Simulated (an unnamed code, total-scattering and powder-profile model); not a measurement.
# What does this PDF say?

The sample is crystalline Zn2Si3Ni. G(r) = 4πr[ρ(r) − ρ₀] is calculated in real space: each pair gives a Gaussian of variance (Ui + Uj)(1 − δ₂/r² + Qbroad²r²) and weight bi bj/⟨b⟩², damped by exp(−(Qdamp r)²/2) and cut at Qmax. Settings: X-ray weights (bi = Z), Uiso Zn 0.007, Ni 0.0073, Si 0.01 Å², Qmax 22 Å⁻¹, Qdamp 0.04 Å⁻¹, Qbroad 0.01 Å⁻¹, δ₂ 2.5 Å², r up to 20.0 Å.

```text
 1.00  -0.87   1.20  -0.95   1.40  -1.21   1.60  -1.45
 1.80  -1.48   2.00  -1.61   2.20  -1.39   2.40  -0.10
 2.60   3.28   2.80   5.92   3.00   1.78   3.20  -2.20
 3.40  -2.19   3.60  -2.56   3.80  -1.14   4.00   1.94
 4.20   0.10   4.40  -3.52   4.60  -3.14   4.80   2.74
 5.00   6.88   5.20   2.47   5.40   0.79   5.60  -2.99
 5.80  -4.23   6.00  -3.85   6.20  -0.90   6.40   5.88
 6.60   1.26   6.80  -2.05   7.00  -1.09   7.20  -0.73
 7.40   0.64   7.60   1.76   7.80   4.57   8.00  -1.19
 8.20  -2.62   8.40  -3.96   8.60   3.67   8.80   2.50
 9.00  -2.98   9.20  -2.87   9.40   0.35   9.60   3.22
 9.80   0.88  10.00  -2.05  10.20   0.70  10.40   2.68
10.60  -1.92  10.80  -2.14  11.00  -2.42  11.20   5.36
11.40   2.26  11.60  -4.36  11.80  -3.35  12.00  -1.75
12.20  -0.80  12.40   5.67  12.60   7.01  12.80   0.61
13.00  -3.83  13.20  -1.83  13.40  -3.05  13.60  -3.09
13.80   1.21  14.00   1.21  14.20  -0.58  14.40   1.62
14.60   2.23  14.80   1.37  15.00   2.63  15.20  -0.41
15.40  -1.27  15.60  -3.44  15.80  -4.29  16.00   0.71
16.20   1.45  16.40   1.47  16.60   1.14  16.80  -2.35
17.00   2.14  17.20   5.13  17.40  -0.07  17.60  -2.27
17.80  -3.72  18.00  -1.08  18.20  -2.85  18.40  -3.17
18.60   1.64  18.80   7.73  19.00   5.03  19.20  -2.38
19.40  -3.41  19.60  -0.49  19.80   2.38  20.00  -1.01
```
(pairs of r in Å and G in Å⁻²)

Q: Which pairs make the first peaks, at what distances and how many?

| maximum (Å) | G (Å⁻²) | heaviest pairs near it |
| --- | --- | --- |
| 2.35 | 0.2 | Ni–Si 2.360 Å, 3 per Ni on average; Si–Si 2.360 Å, 2 per Si on average |
| 2.73 | 7.0 | Zn–Ni 2.709 Å, 3 per Zn on average; Zn–Si 2.709 Å, 3 per Zn on average; Zn–Zn 2.662 Å, 1 per Zn on average |
| 4.07 | 2.6 | Zn–Zn 4.088 Å, 6 per Zn on average; Ni–Ni 4.088 Å, 6 per Ni on average; Si–Si 4.088 Å, 6 per Si on average |

Weights bi bj/⟨b⟩² an atom pair: Zn–Zn 1.92, Zn–Ni 1.79, Zn–Si 0.89, Ni–Ni 1.67, Ni–Si 0.84, Si–Si 0.42.

Further pairs under 3.3 Å, not among the heaviest above: Zn–Si 2.920 Å, 6 per Zn; Ni–Si 3.049 Å, 2 per Ni; Si–Si 3.049 Å, 1.3 per Si.

Some elements scatter nearly alike (Zn and Ni), so their split among the neighbours comes from the model, not from G(r).

Below the shortest distance G follows −4πρ₀r with ρ₀ = 0.0680 Å⁻³, a slope of -0.854 Å⁻³. The cut at Qmax adds ripples of period 2π/Qmax = 0.29 Å.

The structure:

Space group P-6m2 (no. 187), a = 4.0876 Å, c = 6.0990 Å.

| site | atom | x | y | z |
| --- | --- | --- | --- | --- |
| 2h | Zn | 1/3 | 2/3 | 0.7818 |
| 1e | Ni | 2/3 | 1/3 | 0 |
| 1b | Si | 0 | 0 | 1/2 |
| 1a | Si | 0 | 0 | 0 |
| 1f | Si | 2/3 | 1/3 | 1/2 |

The structure is made up (other elements in a known structure type) and was relaxed with DFT (PBE) in that symmetry; it need not be stable.

Run time: 1.7 min on 4 threads of AMD EPYC 7B13 (Zen 3), shared host (unnamed code, cell relaxation, PBE, spin-polarised, Zn2Si3Ni, 6 atoms, k-mesh 9×9×4, cutoff 420 eV).

[Logs are printed without paths, hosts, clocks, repeated set-up lines and the standing remarks that a program may print on its own settings, such as how far it seeks lower states.]

[A formula made up here can match a known compound.]
